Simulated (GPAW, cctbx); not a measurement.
## By hand: from a DFT structure factor to an extinction distance in Si

Si, Fd-3m (no. 227, origin choice 1), a = 5.4307 Å, b = 5.4307 Å, c = 5.4307 Å, α = 90.00°, β = 90.00°, γ = 90.00°.

| atom | mult. | x | y | z |
| --- | --- | --- | --- | --- |
| Si1 | 8 | 1/2 | 0 | 0 |

The cell is fixed at the measured lattice constants.

A DFT run (GPAW, PBE, 700 eV, 8×8×8 k-points, Fermi–Dirac width 0.01 eV) gives the static X-ray structure factor of 111 as 60.695 e for the conventional cell; superposed free atoms give 59.771 e. **Problem.** Find the Fourier component V of the crystal potential and the two-beam extinction distance at 300 kV in both cases, then the holographic phase shift per nanometre.

## 1. Geometry

The cell volume is Ω = 160.16 Å³ and d(111) = 3.1354 Å, so g = 1/d = 0.3189 Å⁻¹.

## 2. The nuclei

Electrons feel nuclei as well as electrons, so the nuclear charges are summed with the same phases.

Phase sums Σ exp(2πi h·x), turned so that the total is real and positive: Si +5.657. Then F_Z = 14 × (+5.657) = 79.20 e. The electron term has the same sign for this reflection.

## 3. Mott–Bethe

Poisson's equation, term by term, gives V = (e/4πε₀)(F_Z − F)/(πΩg²), with e/4πε₀ = 14.3996 V Å.

The prefactor is 14.3996 × 3.1354²/(π × 160.16) = 0.28133 V per electron. Free atoms: (79.20 − 59.771) × 0.28133 = 5.465 V. Crystal: (79.20 − 60.695) × 0.28133 = 5.205 V. F changes by +1.55 % and V by -4.8 %: the same 0.92 e is measured against F_Z − F = 19.4 e in place of F = 59.8 e.

## 4. Extinction distance

In the two-beam case ξ = 1/(λU) with U = 2γm₀eV/h², that is ξ = 150.41 V Å²/(γλV).

At 300 kV, λ = 0.01969 Å and γ = 1.5871. Free atoms: ξ = 881 Å. Crystal: ξ = 925 Å. The thickness fringes go as sin²(πt/ξ), so the two patterns slip by a quarter of a period when t|1/ξ₁ − 1/ξ₀| = 1/4, at t ≈ 463 nm. Thermal motion, absorption and many-beam coupling, left out here, change a real pattern.

## 5. Phase shift

A slab run (normal [001], unrelaxed) gives a mean inner potential of 12.67 V; free atoms give 13.81 V. The phase shift is φ = C_E V₀ t, with C_E = (2π/λE)(E + m₀c²)/(E + 2m₀c²).

C_E = 6.526 × 10⁻³ rad/(V nm). The shift is 0.0827 rad/nm in the crystal and 0.0901 rad/nm for free atoms. A sample 50 nm thick gives φ = 4.14 rad; read with the free-atom value it would seem 45.9 nm thick.

## 6. Answer

V(111) is 5.20 V against 5.46 V, and ξ is 925 against 881 Å. The phase shift is 0.083 rad/nm, and free atoms would misjudge a thickness by -8 %. Limits: static atoms, two beams.

Wall times of the underlying runs (Si), on shared hosts:

| program | run | level | atoms | k-mesh | cutoff | hardware | wall time |
| --- | --- | --- | --- | --- | --- | --- | --- |
| GPAW | SCF and density | PBE | 2 | 8×8×8 | 700 eV | 4 MPI ranks of Arm Neoverse V1 | 5.5 s |
| cctbx | structure factors | – | – | – | – | 1 thread of Arm Neoverse V1 | 0.28 s |
| GPAW | slab of the crystal | PBE | – | 5×5×1 | 500 eV | 4 MPI ranks of Arm Neoverse V1 | 89 s |

Each time is that of one step. Some steps read the files of earlier runs, which need not all be listed here.
